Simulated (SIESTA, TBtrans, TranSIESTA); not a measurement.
# 2 W atoms in a Cr chain: electron transport, part 4 of 5

Wanted: T(E) and the current-voltage curve of 2 W atoms in a Cr chain. The current runs along the third cell vector; the first and last atoms are layers of the leads.

SIESTA 5.4.2, TranSIESTA 5.4.2 and TBtrans 5.4.2; LDA, numerical atomic orbitals (SZP), PseudoDojo norm-conserving files converted to PSML; Green functions with half-infinite leads (the session's first sound run).

So far, conductance (G₀): step 4 (transmission at zero bias) 1.48.

**5. Self-consistent junction under bias**

This step: LDA, numerical atomic orbitals (SZP), PseudoDojo norm-conserving files converted to PSML; open system by non-equilibrium Green functions (TranSIESTA 5.4.2).

The lower lead's level is set to +0.125 eV and the upper one's to -0.125 eV. The run starts from the density of the voltage before, since a large jump in bias often fails to converge.

Input file DEV.fdf:

```
SystemLabel DEV
NumberOfAtoms 14
NumberOfSpecies 2
%block ChemicalSpeciesLabel
  1 24 Cr
  2 74 W
%endblock ChemicalSpeciesLabel
LatticeConstant 1.0 Ang
%block LatticeVectors
  9.000000 0.000000 0.000000
  0.000000 9.000000 0.000000
  0.000000 0.000000 33.174000
%endblock LatticeVectors
AtomicCoordinatesFormat Ang
%block AtomicCoordinatesAndAtomicSpecies
  4.500000 4.500000 1.200000 1
  4.500000 4.500000 3.600000 1
  4.500000 4.500000 6.000000 1
  4.500000 4.500000 8.400000 1
  4.500000 4.500000 10.800000 1
  4.500000 4.500000 13.200000 1
  4.500000 4.500000 15.462000 2
  4.500000 4.500000 17.712000 2
  4.500000 4.500000 19.974000 1
  4.500000 4.500000 22.374000 1
  4.500000 4.500000 24.774000 1
  4.500000 4.500000 27.174000 1
  4.500000 4.500000 29.574000 1
  4.500000 4.500000 31.974000 1
%endblock AtomicCoordinatesAndAtomicSpecies
%block DM.InitSpin
  1 4.00
  2 4.00
  3 4.00
  4 4.00
  5 4.00
  6 4.00
  9 4.00
  10 4.00
  11 4.00
  12 4.00
  13 4.00
  14 4.00
%endblock DM.InitSpin
XC.Functional LDA
XC.Authors PW92
PAO.BasisSize SZP
PAO.EnergyShift 0.01 Ry
PAO.SplitNorm 0.15
Mesh.Cutoff 300 Ry
ElectronicTemperature 300 K
Spin polarized
MaxSCFIterations 120
SCF.MustConverge true
SCF.DM.Tolerance 0.002
SCF.H.Tolerance 0.03 eV
TS.SCF.DM.Tolerance 0.0001
TS.SCF.H.Tolerance 3.675e-04 Ry
SCF.Mixer.Method Pulay
SCF.Mixer.Weight 0.05
SCF.Mixer.History 4
WriteMullikenPop 1
%block kgrid.MonkhorstPack
  1 0 0 0.0
  0 1 0 0.0
  0 0 5 0.0
%endblock kgrid.MonkhorstPack
%block TS.Elecs
  Left
  Right
%endblock TS.Elecs
%block TS.Elec.Left
  HS ELEC.TSHS
  DM-init bulk
  chemical-potential Left
  semi-inf-direction -A3
  electrode-position 1
  bulk true
  Eta 0.0001 eV
  Out-of-core true
  tbt.Out-of-core false
%endblock TS.Elec.Left
%block TS.Elec.Right
  HS ELEC.TSHS
  DM-init bulk
  chemical-potential Right
  semi-inf-direction +A3
  electrode-position end -1
  bulk true
  Eta 0.0001 eV
  Out-of-core true
  tbt.Out-of-core false
%endblock TS.Elec.Right
%block TS.ChemPots
  Left
  Right
%endblock TS.ChemPots
%block TS.ChemPot.Left
  mu V/2
  contour.eq
    begin
      C-Left
      T-Left
    end
%endblock TS.ChemPot.Left
%block TS.Contour.C-Left
  part circle
  from -100.0 eV + V/2 to -10 kT + V/2
  points 40
  method g-legendre
%endblock TS.Contour.C-Left
%block TS.Contour.T-Left
  part tail
  from prev to inf
  points 10
  method g-fermi
%endblock TS.Contour.T-Left
%block TS.ChemPot.Right
  mu -V/2
  contour.eq
    begin
      C-Right
      T-Right
    end
%endblock TS.ChemPot.Right
%block TS.Contour.C-Right
  part circle
  from -100.0 eV - V/2 to -10 kT - V/2
  points 40
  method g-legendre
%endblock TS.Contour.C-Right
%block TS.Contour.T-Right
  part tail
  from prev to inf
  points 10
  method g-fermi
%endblock TS.Contour.T-Right
TS.Elecs.Neglect.Principal true
TS.Contours.Eq.Pole 2.5 eV
%block TS.Contours.nEq
  neq
%endblock TS.Contours.nEq
%block TS.Contour.nEq.neq
  part line
  from -|V|/2 - 5 kT to |V|/2 + 5 kT
  delta 0.02 eV
  method mid-rule
%endblock TS.Contour.nEq.neq
SaveElectrostaticPotential true
DM.UseSaveDM true
SolutionMethod transiesta
TS.Voltage 0.25 eV
TS.SCF.dQ.Converge false
TS.Contours.nEq.Eta 0.005 eV
```

Started as:

```bash
OMP_NUM_THREADS=1 mpirun -n 4 siesta DEV.fdf > main.scf0.25.out
```

Log:

```text
[set-up: chosen lines alone; mixer, timer, moment and ruler lines and repeats of a warning are left out throughout]
                           *  WELCOME TO SIESTA  *
reinit: Reading from file DEV.fdf
reinit: System Label: DEV
Semicore shell(s) with  8 electrons included in the valence for Cr
Semicore shell(s) with  8 electrons included in the valence for W
# WARNING: This information might be incomplete!
siesta: System type = chain
initatomlists: Number of atoms, orbitals, and projectors:     14   182   280
redata: Spin configuration                          = collinear
redata: Mesh Cutoff                                 =   300.0000 Ry
redata: Max. number of SCF Iter                     =      120
Total number of electrons:   196.000000
siesta: k-grid: Number of k-points = 3
ts: Voltage                                         =    0.2500 Volts
ts: Electronic temperature                          =  300.000000 K
ts: Solution method                                 =    BTD
ts:           >> Electrodes <<
ts: >> Left
ts:   Semi-infinite direction for electrode         = negative wrt. E3
ts:   Chemical shift                                =    0.125000 eV
ts:   Electronic temperature                        =  300.000000 K
ts:   Bulk H, S in electrode region                 =    T
ts: >> Right
ts:   Semi-infinite direction for electrode         = positive wrt. E3
ts:   Chemical shift                                =   -0.125000 eV
ts:   Electronic temperature                        =  300.000000 K
ts:   Bulk H, S in electrode region                 =    T
ts:            >> Residual contour <<
ts:    Number of poles                              =   16
ts:    Number of poles                              =   16
ts:          >> Equilibrium contour <<
ts:         >> non-Equilibrium contour <<
 Left principal cell is perfect!
 Right principal cell is perfect!
Attempting to read DM, EDM from TSDE file... Succeeded...
                     *  WELCOME TO TRANSIESTA  *
InitMesh: MESH = 96 x 96 x 360 = 3317760
InitMesh: Mesh cutoff (required, used) =   300.000   314.456 Ry
[...]
transiesta: Charge distribution, target =    196.00000
Total charge                  [Q]  :    125.33388     70.65985    195.99373
Device                        [D]  :     48.81835     34.54580
Left                          [E1] :    37.62498     17.73428
Left                 / device [C1] :     0.42426      0.21090
Right                         [E2] :    37.62498     17.73428
Right                / device [C2] :     0.42425      0.21090
Other                         [O]  :      0.41705      0.22369
Excess charge                [dQ]  : -6.26987E-03
ts-q:         D        E1        C1        E2        C2         dQ    Qup-Qdn
ts-q:    85.396    55.359     0.649    55.359     0.599  0.200E+01  0.567E+02
[...]
iscf     Eharris(eV)        E_KS(eV)     FreeEng(eV)     dDmax    Ef(eV) dHmax(eV)
ts-scf:    1   -40077.420877   -40110.139452   -40110.139452  0.345069 -3.365555 24.102531
ts-q:    75.563    55.359     0.512    55.359     0.185 -0.838E+01  0.569E+02
ts-scf:    2   -39230.246236   -39919.219439   -39919.219439  0.466849 -3.365555 79.883753
ts-q:    82.409    55.359     0.650    55.359     0.608 -0.974E+00  0.544E+02
ts-scf:    3   -40205.527403   -40110.936336   -40110.936336  0.462941 -3.365555 11.686245
ts-q:    82.780    55.359     0.649    55.359     0.609 -0.603E+00  0.545E+02
ts-scf:    4   -40117.431891   -40114.053204   -40114.053204  0.018007 -3.365555  7.520982
ts-q:    82.960    55.359     0.647    55.359     0.612 -0.423E+00  0.546E+02
ts-scf:    5   -40116.690678   -40115.315388   -40115.315388  0.018167 -3.365555  5.136029
[... cut ...]
[...]
ts-q:    83.377    55.359     0.637    55.359     0.629  0.141E-02  0.550E+02
ts-scf:   15   -40117.382111   -40117.407282   -40117.407282  0.002455 -3.365555  0.065531
ts-q:    83.374    55.359     0.636    55.359     0.629 -0.125E-02  0.550E+02
ts-scf:   16   -40117.377494   -40117.392464   -40117.392464  0.000871 -3.365555  0.041522
ts-q:    83.374    55.359     0.637    55.359     0.628 -0.143E-02  0.550E+02
ts-scf:   17   -40117.380392   -40117.386448   -40117.386448  0.000672 -3.365555  0.036557
ts-q:    83.372    55.359     0.637    55.359     0.628 -0.385E-02  0.550E+02
ts-scf:   18   -40117.345473   -40117.366053   -40117.366053  0.002179 -3.365555  0.016270
ts-q:    83.373    55.359     0.637    55.359     0.628 -0.314E-02  0.550E+02
ts-scf:   19   -40117.375846   -40117.370921   -40117.370921  0.000325 -3.365555  0.018734
ts-q:    83.372    55.359     0.637    55.359     0.628 -0.349E-02  0.550E+02
ts-scf:   20   -40117.365353   -40117.368150   -40117.368150  0.000661 -3.365555  0.015055
ts-q:    83.370    55.359     0.637    55.359     0.628 -0.550E-02  0.550E+02
ts-scf:   21   -40117.358387   -40117.363337   -40117.363337  0.002258 -3.365555  0.017953
ts-q:    83.372    55.359     0.637    55.359     0.628 -0.329E-02  0.550E+02
ts-scf:   22   -40117.391876   -40117.377529   -40117.377529  0.001427 -3.365555  0.011835
ts-q:    83.372    55.359     0.637    55.359     0.628 -0.398E-02  0.550E+02
ts-scf:   23   -40117.376818   -40117.377196   -40117.377196  0.000565 -3.365555  0.007915
ts-q:    83.372    55.359     0.637    55.359     0.628 -0.418E-02  0.550E+02
ts-scf:   24   -40117.374299   -40117.375756   -40117.375756  0.000305 -3.365555  0.005289
ts-q:    83.372    55.359     0.637    55.359     0.628 -0.413E-02  0.550E+02
ts-scf:   25   -40117.375669   -40117.375710   -40117.375710  0.000206 -3.365555  0.005021
ts-q:    83.371    55.359     0.637    55.359     0.628 -0.426E-02  0.550E+02
ts-scf:   26   -40117.367741   -40117.371731   -40117.371731  0.000717 -3.365555  0.005231
ts-q:    83.372    55.359     0.637    55.359     0.628 -0.398E-02  0.550E+02
ts-scf:   27   -40117.369647   -40117.370678   -40117.370678  0.000233 -3.365555  0.002889
ts-q:    83.372    55.359     0.637    55.359     0.628 -0.405E-02  0.550E+02
ts-scf:   28   -40117.369463   -40117.370073   -40117.370073  0.000111 -3.365555  0.003355
ts-q:    83.372    55.359     0.637    55.359     0.628 -0.397E-02  0.550E+02
ts-scf:   29   -40117.369566   -40117.369816   -40117.369816  0.000095 -3.365555  0.002352
SCF Convergence by DM+H criterion
max |DM_out - DM_in|         :     0.0000945675
max |H_out - H_in|      (eV) :     0.0023520395
     Q(TS) - Q(dev)          :    -0.0039668561
SCF cycle converged after 29 iterations
[...]
siesta: E_KS(eV) =           -33085.9001
[...]
Max    2.532308    constrained
[...]
Max    2.532308    constrained
[...]
transiesta: Charge distribution, target =    196.00000
Total charge                  [Q]  :    125.50876     70.48728    195.99603
Device                        [D]  :     49.00766     34.36409
Left                          [E1] :    37.62498     17.73428
Left                 / device [C1] :     0.42816      0.20888
Right                         [E2] :    37.62498     17.73428
Right                / device [C2] :     0.40593      0.22205
Other                         [O]  :      0.41705      0.22369
Excess charge                [dQ]  : -3.96686E-03
[...]
siesta: Final energy (eV):
siesta:  Band Struct. =   -6216.284699
siesta:       Kinetic =   13995.531514
siesta:       Hartree =   25489.914811
siesta:         Edftu =       0.000000
siesta:       Eso     =       0.000000
siesta:    Ext. field =       0.000000
siesta:         Exch. =   -4742.945798
siesta:         Corr. =    -423.829313
siesta:     Bulk bias =       0.000000
siesta:   Exch.-corr. =   -5166.775111
siesta:  Ion-electron =  -66187.471836
siesta:       Ion-ion =   -1217.099460
siesta:       Ekinion =       0.000000
siesta: D3 dispersion =       0.000000
siesta:         Total =  -33085.900082
ts:         E-dN  =       1.633268
ts:     Band Stru =   -2649.590749
ts:       Kinetic =    5405.982465
ts:      Ion-elec =  -64629.392521
ts:         Total =  -40117.369816
siesta:         Fermi =      -3.365555
siesta: Atomic forces (eV/Ang):
siesta:      1    0.000000    0.000000   -0.063744
siesta:      2    0.000000    0.000000    0.001273
siesta:      3    0.000000    0.000000   -0.060654
siesta:      4    0.000000    0.000000    0.548930
siesta:      5    0.000000    0.000000    0.455396
siesta:      6   -0.000000    0.000000    2.317661
siesta:      7    0.000000   -0.000000   -1.345035
siesta:      8   -0.000000   -0.000000    1.396745
siesta:      9    0.000000    0.000000   -2.532308
siesta:     10    0.000000    0.000000   -1.240020
siesta:     11    0.000000    0.000000    0.433701
siesta:     12    0.000000    0.000000    0.075584
siesta:     13    0.000000    0.000000   -0.002238
siesta:     14    0.000000    0.000000   -0.059078
siesta: ----------------------------------------
siesta:    Tot    0.000000    0.000000   -0.073788
[...]
WARNING: BASIS_ENTHALPY and BASIS_HARRIS_ENTHALPY files are deprecated. They will be removed in future releases.
[...]
Mulliken Atomic Populations:
Atom #   charge [q] valence [e]      Sz [e]  Species
     1    -0.000000   14.000000    5.021014  Cr
     2    -0.000000   14.000000    5.021014  Cr
     3     0.001203   13.998797    5.021339  Cr
     4     0.000647   13.999353    5.033648  Cr
     5    -0.013923   14.013923    4.876538  Cr
     6    -0.321534   14.321534    3.478863  Cr
     7     0.337583   13.662417   -1.001475  W
     8     0.336966   13.663034   -1.046309  W
     9    -0.319037   14.319037    3.616342  Cr
    10    -0.024320   14.024320    4.921192  Cr
    11     0.005419   13.994581    5.015848  Cr
    12     0.000963   13.999037    5.021442  Cr
    13     0.000000   14.000000    5.021014  Cr
    14     0.000000   14.000000    5.021014  Cr
-------------------------------------------
 Total     0.003967               55.021483
[...]
dhscf: Vacuum level (max, mean) =    0.177924    0.052566 eV
[...]
Job completed
Job completed
```

Wall time 24 s (4 MPI ranks of Arm Neoverse V1, shared host); peak memory 1.2 GiB.

Numbers from this step:

```
excess charge of the open region : -0.00397 e
```

The potential energy less that at 0 V, bias 0.25 V oscillates, so the rows of the table below give means over windows of 1 Å about each position, cut where the curve ends. Its maxima inside the range that stand out by 2 % of the span (Å: eV): 9.2: 0.133, 12.1: 0.0735, 13.4: 0.0729, 15.6: 0.183, 17.7: 0.192, 19.9: 0.118, 22.1: 0.0538, 27.6: -0.113. Its minima: 5.3: 0.115, 11.1: 0.0463, 12.7: 0.0599, 14.2: 0.0456, 16.7: 0.0964, 18.9: 0.0398, 21.1: -0.0862, 24.1: -0.147.

Electrostatic, mean over the points within 1.5 Å of the atoms' projections. Table of potential energy less that at 0 V, bias 0.25 V by z; means over each step:

```
z (Å)  potential energy less that at 0 V, bias 0.25 V (eV)
    0                                                0.124
    1                                                0.122
    2                                                0.120
    3                                                0.118
    4                                                0.116
    5                                                0.115
    6                                                0.115
    7                                                0.119
    8                                                0.126
    9                                                0.131
   10                                               0.0987
   11                                               0.0508
   12                                               0.0689
   13                                               0.0664
   14                                               0.0526
   15                                                0.113
   16                                                0.141
   17                                                0.117
   18                                                0.145
   19                                               0.0535
   20                                               0.0929
   21                                              -0.0562
   22                                               0.0256
   23                                              -0.0379
   24                                               -0.141
   25                                               -0.132
   26                                               -0.121
   27                                               -0.114
   28                                               -0.113
   29                                               -0.115
   30                                               -0.117
   31                                               -0.120
   32                                               -0.123
   33                                               -0.125
```

Mulliken moment by atom:

```
atom  Mulliken moment (μB)
 Cr1                  5.02
 Cr2                  5.02
 Cr3                  5.02
 Cr4                  5.03
 Cr5                  4.88
 Cr6                  3.48
  W7                 -1.00
  W8                 -1.05
 Cr9                  3.62
Cr10                  4.92
Cr11                  5.02
Cr12                  5.02
Cr13                  5.02
Cr14                  5.02
```

The open region is not held to a fixed charge; it ends 0.0040 electron under neutrality, which is small. Over a third of the bias falls in the electrode layers or within 2 Å of them; a longer scattering region was not tried.

**6. Transmission and current under bias**

This step: LDA, numerical atomic orbitals (SZP), PseudoDojo norm-conserving files converted to PSML; open system by non-equilibrium Green functions (TBtrans 5.4.2).

The transmission is formed anew from the Hamiltonian under bias, and the current is its integral weighted by the difference of the leads' Fermi functions.

Input file TBT.fdf:

```
TS.Voltage 0.25 eV
%block TBT.k
  1 0 0 0.0
  0 1 0 0.0
  0 0 1 0.0
%endblock TBT.k
%block TBT.Contour.line
  from -2.0125 eV to 2.0125 eV
  delta 0.025 eV
  method mid-rule
%endblock TBT.Contour.line
TBT.T.Bulk true
TBT.DOS.Gf true
TBT.T.Eig 3
TBT.Elecs.Eta 0.0001 eV
TBT.DOS.A true
TBT.Current.Orb true
%include DEV.fdf
```

Started as:

```bash
OMP_NUM_THREADS=1 mpirun -n 4 tbtrans TBT.fdf > main.tbt0.25.out
```

Log:

```text
[set-up: chosen lines alone; mixer, timer, moment and ruler lines and repeats of a warning are left out throughout]
                           *  WELCOME TO TBtrans  *
reinit: Reading from file TBT.fdf
reinit: System Label: DEV
tbt: Number of transport k-points = 1
tbt: Electronic temperature (reference)             =  300.0000 K
tbt: Voltage                                        =    0.2500 Volts
tbt:           >> Electrodes <<
tbt: >> Left
tbt:   Chemical shift                               =    0.125000 eV
tbt:   Electronic temperature                       =  300.000000 K
tbt:   Electrode self-energy imaginary Eta          =  0.1000E-03 eV
tbt: >> Right
tbt:   Chemical shift                               =   -0.125000 eV
tbt:   Electronic temperature                       =  300.000000 K
tbt:   Electrode self-energy imaginary Eta          =  0.1000E-03 eV
ts:              >> TBtrans contour <<
 Left principal cell is perfect!
 Right principal cell is perfect!
Region (6): [A]-device
  [ 5 -- 10 ]
  [ 1 -- 4 ]
  [ 5 -- 7 ]
  [ 11 -- 14 ]
  [ 8 -- 10 ]
Region (3): [TRI] device region
tbt: [memory] sum of electrode and sparse: 645.805 kB
tbt: Estimated file size of DEV.TBT_UP.nc: 2.929 MB
[...]
Currents (ensure entire Fermi function window):
Left -> Right, V [V] / I [A]: 0.250000     V / 0.200805E-04 A
Left -> Right, V [V] / P [W]: 0.250000     V / -.311448E-05 W
[...]
tbt: Estimated file size of DEV.TBT_DN.nc: 2.929 MB
[...]
Currents (ensure entire Fermi function window):
Left -> Right, V [V] / I [A]: 0.250000     V / 0.104360E-05 A
Left -> Right, V [V] / P [W]: 0.250000     V / -.555091E-07 W
```

It took 2.3 s on 4 MPI ranks; peak memory 0.2 GiB.

This step gave:

| Property | Result |
| --- | --- |
| transmission of spin up | 2.522 |
| transmission of spin down | 0.04186 |
| current | 2.11e-5 A, both spins |

Each spin; bias 0.25 V. Table of transmission by energy, zero at the mean Fermi level:

```
energy (eV)     up    down
     -2.000   2.96   0.718
     -1.900   3.43   0.939
     -1.800   3.64   0.987
     -1.700   3.70   0.986
     -1.600   3.75   0.988
     -1.500   3.81   0.991
     -1.400   3.86   0.993
     -1.325   3.89   0.994
     -1.300   3.89   0.994
     -1.200   3.90   0.991
     -1.100   3.89   0.985
     -1.000   3.91   0.973
     -0.950   3.93   0.965
     -0.900   3.92   0.955
     -0.800   3.75   0.927
     -0.700   3.70   0.886
     -0.600   3.62   0.826
     -0.500   3.52   0.738
     -0.400   3.35   0.607
     -0.300   2.74   0.422
     -0.200   2.71   0.195
     -0.100   2.68  0.0200
      0.000   2.52  0.0419
      0.100  0.354   0.252
      0.200  0.424   0.497
      0.300  0.763   0.688
      0.400  0.833   0.819
      0.500  0.846   0.905
      0.600  0.836   0.961
      0.700  0.810   0.998
      0.800  0.769    2.57
      0.900  0.713    2.79
      1.000  0.639    3.47
      1.100   2.40    3.63
      1.125   2.42    3.64
      1.200   2.21    3.65
      1.300   1.86    3.64
      1.400   1.53    3.62
      1.500   1.24    3.60
      1.600  0.989    3.59
      1.700  0.794    3.54
      1.800  0.647    3.43
      1.900  0.537    3.13
      2.000  0.456    2.57
```

The current is 21.1 μA for both spins, so I/V is 1.09 G0. TBtrans prints each spin apart.

[end of part 4 of 5]

[Logs are printed without paths, hosts, clocks, repeated set-up lines and the standing remarks that a program may print on its own settings, such as how far it seeks lower states.]

[Hosts, paths, dates, database ids (printed as entryN), source tags and the programs' standing remarks are cut or masked in the printed files.]

[The hand estimate by Mott's formula is printed only where it lies within 25 % of the full integral.]
